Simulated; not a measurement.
# Core levels in a random alloy: Mg7Zr (Zr on 12 % of the Mg sites, one arrangement), part 2 of 2

Aim: core-level shifts of both metals in Mg7Zr (Zr on 12 % of the Mg sites, one arrangement), site by site.

DFT, r2SCAN, plane-wave PAW, default files, scalar-relativistic.

So far. Step 3 (Valence states): The largest force component on a free atom is 0.020 eV/Å, so the atoms are at rest for these settings too. At the Fermi level the DOS is 7.53 states/eV a cell.

**4. Core holes**

XPS shifts tell sites apart. Each chosen atom gets a core hole in a self-consistent pass of its own.

The input, input.yaml:

```yaml
crystal:
  lattice:
    - [-4.7890704451, 2.7649711107, 5.1944149656]
    - [-4.7890704451, 2.7649711107, -5.1944149656]
    - [-3.1927136301, -5.5299422213, 5.1944149656]
  atoms:
    - { symbol: Mg, position: [0.8784391391, 0.6284391391, 0.75] }
    - { symbol: Mg, position: [0.3784391391, 0.1284391391, 0.75] }
    - { symbol: Mg, position: [0.2514687145, 0.7514756666, 0.5000069521] }
    - { symbol: Mg_h, position: [0.7514687145, 0.2514756666, 0.5000069521] }
    - { symbol: Mg_h, position: [0.6166578571, 0.8666578571, 0.25] }
    - { symbol: Mg, position: [0.1166578571, 0.3666578571, 0.25] }
    - { symbol: Mg, position: [0.5014756666, 0.5014687145, -6.9521e-06] }
    - { symbol: Mg, position: [0.0014756666, 0.0014687145, -6.9521e-06] }
    - { symbol: Mg, position: [0.3323197111, 0.3369362729, 0.5046165617] }
    - { symbol: Mg, position: [0.8323197111, 0.8369362729, 0.5046165617] }
    - { symbol: Mg, position: [0.7051038329, 0.4551038329, 0.25] }
    - { symbol: Mg, position: [0.2051038329, 0.9551038329, 0.25] }
    - { symbol: Mg, position: [0.0869362729, 0.5823197111, -0.0046165617] }
    - { symbol: Mg_h, position: [0.5869362729, 0.0823197111, -0.0046165617] }
    - { symbol: Zr_h, position: [0.9609321391, 0.2109321391, 0.75] }
    - { symbol: Zr_h, position: [0.4609321391, 0.7109321391, 0.75] }
kpoints:
  mp_grid: { grid: [4, 4, 4] }
scf:
  occupations: { method: fermi_dirac, width: 0.08 }
  n_extra_bands: 16
hamiltonian:
  xc: r2scan
  pseudopotentials: { kind: paw }
output:
  forces: true
  core_levels:
    shells: { Mg_h: "2p", Zr_h: "3d" }
    counted_from: fermi_level
    add_spin: false
```

Launch:

```sh
$ dft run input.yaml --threads 4 --pin off --max-ram 14336MiB --backend cpu --events-out ev --progress --plain --runs-dir out
```

Run time: 16 min. Hardware: 4 threads of AMD EPYC (Zen 3), shared host; peak memory 2.5 GiB; 54 min of CPU time.

This step gave:

```yaml
symmetry_operations: 1
```

Each level is the free energy with the hole less that without it. The electron goes to the Fermi level, so the difference is a binding energy from E_F. The hole's nearest image is 7.6 Å away, and the holes carry no spin, so absolute levels are rough.

```
atom  region  shell  level (eV)  shift (eV)     j lines (eV)  doubts
 Mg4       -     2p       50.79       +0.01    50.97 / 50.70       -
 Mg5       -     2p       51.18       +0.39    51.35 / 51.09       -
Mg14       -     2p       50.79       +0.00    50.97 / 50.70       -
Zr15       -     3d      180.53       +0.00  181.96 / 179.58       -
Zr16       -     3d      180.53       +0.00  181.96 / 179.58       -
```

Levels of p, d and f shells are means over their two j lines, weighted by degeneracy; the splitting comes from the atom's own solve. Shifts count from the last listed atom of each element.

The Mg 2p lines of the listed atoms alone (other atoms of the cell aren't counted), as Gaussians 0.5 eV wide, no depth weighting. Intensity against Mg 2p level; read off at these points:

```
Mg 2p level (eV)  intensity (%)
           49.80        0.00851
           49.90         0.0557
           50.00          0.295
           50.10           1.25
           50.20           4.25
           50.30           11.6
           50.40           25.8
           50.50           46.7
           50.60           69.9
           50.70           88.6
           50.80           98.5
           50.87           99.9
           50.90           99.4
           51.00           92.9
           51.10           80.7
           51.20           64.6
           51.30           47.5
           51.40           32.1
           51.50           19.8
           51.60           10.8
           51.70           5.06
           51.80           1.99
           51.90          0.643
           52.00          0.169
           52.10         0.0358
           52.20        0.00611
```

The Zr 3d lines of the listed atoms alone (other atoms of the cell aren't counted), as Gaussians 0.5 eV wide, no depth weighting. The intensity by Zr 3d level; read off at these points:

```
Zr 3d level (eV)  intensity (%)
         178.500         2.6e-4
         178.750         0.0511
         179.000           2.49
         179.250           30.6
         179.500           93.6
         179.586          100.0
         179.750           71.8
         180.000           13.8
         180.250          0.669
         180.500        0.00812
         180.750              0
         181.000        0.00248
         181.250          0.251
         181.500           6.40
         181.750           40.9
         181.951           66.7
         182.000           65.5
         182.250           26.3
         182.500           2.64
         182.750         0.0668
         183.000         4.2e-4
```

**5. The pure metal: Mg**

System of this step: Mg. Symmetry: P6_3/mmc, No. 194, hexagonal system. The conventional cell has a = 3.190 Å, b = 3.190 Å, c = 5.190 Å, α = 90.00°, β = 90.00°, γ = 120.00°. Mg has 12 Mg at 3.18 to 3.19 Å nearest.

Shifts are quoted against the pure metal, so it gets the same hole in a cell of like size.

The input, input.yaml:

```yaml
crystal:
  lattice:
    - [-4.785, 2.7626210381, 5.19]
    - [-4.785, 2.7626210381, -5.19]
    - [-3.19, -5.5252420761, 5.19]
  atoms:
    - { symbol: Mg_h, position: [0.875, 0.625, 0.75] }
    - { symbol: Mg, position: [0.375, 0.125, 0.75] }
    - { symbol: Mg, position: [0.25, 0.75, 0.5] }
    - { symbol: Mg, position: [0.75, 0.25, 0.5] }
    - { symbol: Mg, position: [0.625, 0.875, 0.25] }
    - { symbol: Mg, position: [0.125, 0.375, 0.25] }
    - { symbol: Mg, position: [0.5, 0.5, 0.0] }
    - { symbol: Mg, position: [0.0, 0.0, 0.0] }
    - { symbol: Mg, position: [0.3333333333, 0.3333333333, 0.5] }
    - { symbol: Mg, position: [0.8333333333, 0.8333333333, 0.5] }
    - { symbol: Mg, position: [0.7083333333, 0.4583333333, 0.25] }
    - { symbol: Mg, position: [0.2083333333, 0.9583333333, 0.25] }
    - { symbol: Mg, position: [0.0833333333, 0.5833333333, 0.0] }
    - { symbol: Mg, position: [0.5833333333, 0.0833333333, 0.0] }
    - { symbol: Mg, position: [0.9583333333, 0.2083333333, 0.75] }
    - { symbol: Mg, position: [0.4583333333, 0.7083333333, 0.75] }
kpoints:
  mp_grid: { grid: [4, 4, 4] }
scf:
  occupations: { method: fermi_dirac, width: 0.08 }
  n_extra_bands: 19
hamiltonian:
  xc: r2scan
  pseudopotentials: { kind: paw }
output:
  forces: true
  dos:
    projected: true
    de: 0.05
    e_range: [-30, 12]
    method: { smearing: { sigma: 0.1, scheme: gaussian } }
  core_levels:
    shells: { Mg_h: "2p" }
    counted_from: fermi_level
    add_spin: false
```

Run time: 2.4 min. Hardware: 4 threads; peak memory 2.1 GiB.

Numbers from this step:

| Quantity | Value |
| --- | --- |
| free energy | -30822.5557 eV |
| energy at zero smearing | -30822.4907 eV |
| smearing term TS | 0.1301 eV |
| Fermi energy | 5.701 eV |
| symmetry operations | 4 |
| share of occupied states in no projected shell | 0.2878 of the occupied states in the window |
| DOS at the Fermi level | 6.745 states/eV/cell |

This run's widths, added to any smearing of the DOS itself: Gaussian 0.45 eV, Lorentzian 0.05 eV plus 0.03 an eV of depth. The intensity by binding energy, zero at the Fermi level; values in % of the maximum within 13 eV:

```
binding energy (eV)  21.2 eV  40.8 eV  1486.7 eV  5414.7 eV = 5950 eV
               -1.0    0.926     1.02      0.895                0.874
               -0.5     2.24     2.66       2.13                 2.05
                0.0     28.7     36.5       26.8                 25.5
                0.5     52.3     70.8       48.1                 45.2
                1.0     63.2     80.4       59.1                 56.3
                1.5     67.4     77.0       64.6                 62.7
                2.0     95.2     98.6       93.2                 91.8
                2.5     86.1     84.6       85.1                 84.5
                3.0     97.5     92.4       97.0                 96.7
                3.5     96.7     89.5       96.7                 96.6
                4.0     83.0     75.9       83.1                 83.1
                4.5     88.6     80.3       88.9                 89.1
                5.0     76.5     69.0       76.8                 77.0
                5.5     65.7     59.0       66.0                 66.2
                6.0     59.3     53.1       59.5                 59.7
                6.5     46.2     41.4       46.5                 46.6
                7.0     28.7     25.7       28.8                 28.9
                7.5     9.66     8.66       9.70                 9.73
                8.0     2.52     2.27       2.52                 2.53
                8.5     1.35     1.22       1.35                 1.35
                9.0    0.905    0.826      0.907                0.908
```

The spectra weight each projected shell by its atomic cross section (Dirac–Hartree–Slater) and angular factor, for linear light with the analyser at 10° from the polarisation. Broadening, on top of any smearing of the DOS itself: a Gaussian of 0.45 eV and a Lorentzian of 0.05 eV plus 0.03 times the binding energy (full widths), Fermi edge at 300 K. Curves are cut 10 eV under the photon energy, above any shell that the free atom's threshold puts out of reach, or at the lower edge of the window: 9.2 eV at 21.2 eV, 9.2 eV at 40.8 eV, 9.2 eV at 1486.7 eV, 9.2 eV at 5414.7 eV and 9.2 eV at 5950 eV. Dipole terms alone, which is rough above 3 keV; no background, satellites or final-state effects.

Share of each shell in the spectrum's area (%), by photon energy:

```
 shell  21.2 eV  40.8 eV  1486.7 eV  5414.7 eV  5950 eV
 Mg 3s     96.4     86.3       98.3       99.6     99.7
Mg 3p*      3.6     13.7        1.7        0.4      0.3
```

Cross sections used, in Mb an electron:

```
 shell  21.2 eV  40.8 eV  1486.7 eV  5414.7 eV  5950 eV
 Mg 3s     0.12    0.085     1.8e-4     6.3e-6   4.8e-6
Mg 3p*    0.039    0.047     1.3e-5     1.3e-7   9.1e-8
```

Levels are total-energy differences with one electron taken from the core. The electron goes to the Fermi level, so the difference is a binding energy from E_F. The hole's nearest image is 7.6 Å away, and the holes carry no spin, so absolute levels are rough.

```
atom  region  shell  level (eV)  shift (eV)   j lines (eV)  doubts
 Mg1     Mg1     2p       51.11           -  51.29 / 51.02       -
```

Levels of p, d and f shells are means over their two j lines, weighted by degeneracy; the splitting comes from the atom's own solve. 

At the Fermi level the DOS is 6.74 states/eV a cell.

**6. Z+1 stand-in on atom 4**

System of this step: Mg13Zr2Al. The structure is monoclinic, space group Cm (No. 8). Conventional cell: a = 11.060 Å, b = 10.389 Å, c = 8.447 Å, α = 90.00°, β = 130.89°, γ = 90.00°. Nearest to Mg lie 9 Mg at 3.16 to 3.21 Å and 2 Zr at 3.19 Å and 1 Al at 3.21 Å. Nearest to Mg lie 9 Mg at 3.16 to 3.21 Å and 1 Al at 3.17 Å and 2 Zr at 3.19 Å. Mg has 10 Mg at 3.10 to 3.29 Å and 2 Zr at 3.19 Å nearest. Nearest to Al lie 10 Mg at 3.10 to 3.29 Å and 2 Zr at 3.19 Å. Nearest to Mg lie 11 Mg at 3.10 to 3.29 Å and 1 Al at 3.29 Å. Nearest to Mg lie 11 Mg at 3.10 to 3.29 Å and 1 Al at 3.10 Å. It derives from Mg. Farther neighbours are not listed.

An atom with a screened core hole acts much like the next element, so swapping it gives a second estimate of the shift between sites.

The input, input.yaml:

```yaml
crystal:
  lattice:
    - [-4.7890704451, 2.7649711107, 5.1944149656]
    - [-4.7890704451, 2.7649711107, -5.1944149656]
    - [-3.1927136301, -5.5299422213, 5.1944149656]
  atoms:
    - { symbol: Mg, position: [0.8784391391, 0.6284391391, 0.75] }
    - { symbol: Mg, position: [0.3784391391, 0.1284391391, 0.75] }
    - { symbol: Mg, position: [0.2514687145, 0.7514756666, 0.5000069521] }
    - { symbol: Al, position: [0.7514687145, 0.2514756666, 0.5000069521] }
    - { symbol: Mg, position: [0.6166578571, 0.8666578571, 0.25] }
    - { symbol: Mg, position: [0.1166578571, 0.3666578571, 0.25] }
    - { symbol: Mg, position: [0.5014756666, 0.5014687145, -6.9521e-06] }
    - { symbol: Mg, position: [0.0014756666, 0.0014687145, -6.9521e-06] }
    - { symbol: Mg, position: [0.3323197111, 0.3369362729, 0.5046165617] }
    - { symbol: Mg, position: [0.8323197111, 0.8369362729, 0.5046165617] }
    - { symbol: Mg, position: [0.7051038329, 0.4551038329, 0.25] }
    - { symbol: Mg, position: [0.2051038329, 0.9551038329, 0.25] }
    - { symbol: Mg, position: [0.0869362729, 0.5823197111, -0.0046165617] }
    - { symbol: Mg, position: [0.5869362729, 0.0823197111, -0.0046165617] }
    - { symbol: Zr, position: [0.9609321391, 0.2109321391, 0.75] }
    - { symbol: Zr, position: [0.4609321391, 0.7109321391, 0.75] }
kpoints:
  mp_grid: { grid: [4, 4, 4] }
scf:
  occupations: { method: fermi_dirac, width: 0.08 }
  n_extra_bands: 16
hamiltonian:
  xc: r2scan
  pseudopotentials: { kind: paw }
output:
  forces: true
  stress: true
```

Elapsed: 79 s, on 4 threads; peak memory 2.2 GiB.

Numbers from this step:

```yaml
free_energy: -33972.7509 eV
energy_at_zero_smearing: -33972.6500 eV
smearing_term_ts: 0.2018 eV
fermi_energy: 6.581 eV
symmetry_operations: 2
pressure: -1.993 GPa
```

Forces of up to 0.46 eV/Å remain, so this geometry is not at rest at this level. At -2.0 GPa the cell is away from the equilibrium volume of this level: left free, it would shrink.

**7. Z+1 stand-in on atom 14**

System of this step: Mg13Zr2Al. The structure is monoclinic, space group Cm (No. 8). The conventional cell has a = 11.060 Å, b = 10.389 Å, c = 8.447 Å, α = 90.00°, β = 130.89°, γ = 90.00°. Mg has 1 Al at 3.16 Å and 9 Mg at 3.16 to 3.21 Å and 2 Zr at 3.19 Å nearest. Mg has 10 Mg at 3.10 to 3.29 Å and 2 Zr at 3.19 Å nearest. Nearest to Mg lie 11 Mg at 3.10 to 3.29 Å and 1 Al at 3.23 Å. Nearest to Mg lie 9 Mg at 3.10 to 3.29 Å and 1 Al at 3.19 Å and 2 Zr at 3.19 Å. Nearest to Mg lie 9 Mg at 3.13 to 3.25 Å and 2 Zr at 3.17 to 3.19 Å and 1 Al at 3.25 Å. Nearest to Mg lie 1 Al at 3.13 Å and 9 Mg at 3.16 to 3.25 Å and 2 Zr at 3.17 to 3.19 Å. It derives from Mg. Farther neighbours are not listed.

The same swap on atom 14.

Changes to input.yaml since step 6:

```diff
@@ -9,3 +9,3 @@
     - { symbol: Mg, position: [0.2514687145, 0.7514756666, 0.5000069521] }
-    - { symbol: Al, position: [0.7514687145, 0.2514756666, 0.5000069521] }
+    - { symbol: Mg, position: [0.7514687145, 0.2514756666, 0.5000069521] }
     - { symbol: Mg, position: [0.6166578571, 0.8666578571, 0.25] }
@@ -19,3 +19,3 @@
     - { symbol: Mg, position: [0.0869362729, 0.5823197111, -0.0046165617] }
-    - { symbol: Mg, position: [0.5869362729, 0.0823197111, -0.0046165617] }
+    - { symbol: Al, position: [0.5869362729, 0.0823197111, -0.0046165617] }
     - { symbol: Zr, position: [0.9609321391, 0.2109321391, 0.75] }
```

Wall time 77 s (4 threads); peak memory 2.2 GiB; 4.5 min of CPU time.

Numbers from this step:

```
free energy             : -33972.7446 eV
energy at zero smearing : -33972.6386 eV
smearing term TS        : 0.2120 eV
Fermi energy            : 6.583 eV
pressure                : -2.008 GPa
```

The run ends at a pressure of -2.01 GPa, with forces up to 0.47 eV/Å.

**8. Summary of results**

| Item | Value |
| --- | --- |
| Mg 2p shift from the pure metal | -0.33 to +0.06 eV |
| shift of Mg4 against Mg14 | -0.01 eV by Z+1, +0.01 eV by core holes |
| spread of the Mg level over the listed sites | 0.39 eV |
| spread of the Zr level over the listed sites | 0.00 eV |
| strongest listed peak within 13 eV of the zero, at 1486.7 eV | 0.3 eV binding, mostly Zr 4d |
| strongest listed peak within 13 eV of the zero, at 21.2 eV | 0.3 eV binding, mostly Zr 4d |
| Zr 4d centre of the filled part | -1.30 eV (3.9 states an atom) |

In words: Core shifts: Mg -0.33 to +0.06 eV. Among the sites run, the most bound Mg 2p level is that of Mg5, bonded to 12 Mg; the least bound, 0.39 eV shallower, that of Mg14, tied with Mg4, bonded to 10 Mg and 2 Zr. At 21.2 eV the valence spectrum has its highest listed peaks within 10.8 eV at 0.3 eV (Zr 4d), 0.8 eV (Zr 4d) and 2.1 eV (Zr 4d). At 1486.7 eV the valence spectrum has its highest listed peaks within 13 eV at 0.3 eV (Zr 4d), 0.8 eV (Zr 4d), 2.2 eV (Zr 4d), 3.4 eV (Mg 3s) and 4.1 eV (Mg 3s), and the deeper Zr 4p line at 28.3 eV is higher still (without the spin–orbit splitting that a measurement shows). The shell named is the one with most of the intensity, cross sections included, not always the one with most states there. Shifts mix charge transfer, volume and screening, so their sign doesn't give the direction of charge flow by itself.

[Logs are printed without paths, hosts, clocks, repeated set-up lines and the standing remarks that a program may print on its own settings, such as how far it seeks lower states.]

[Hosts, paths, dates, database ids (printed as entryN), source tags and the programs' standing remarks are cut or masked in the printed files.]

[Maps of the electrostatic potential energy from the program leave out the sawtooth potential of an applied field or a dipole correction, so their vacuum need not be flat; work functions include it.]
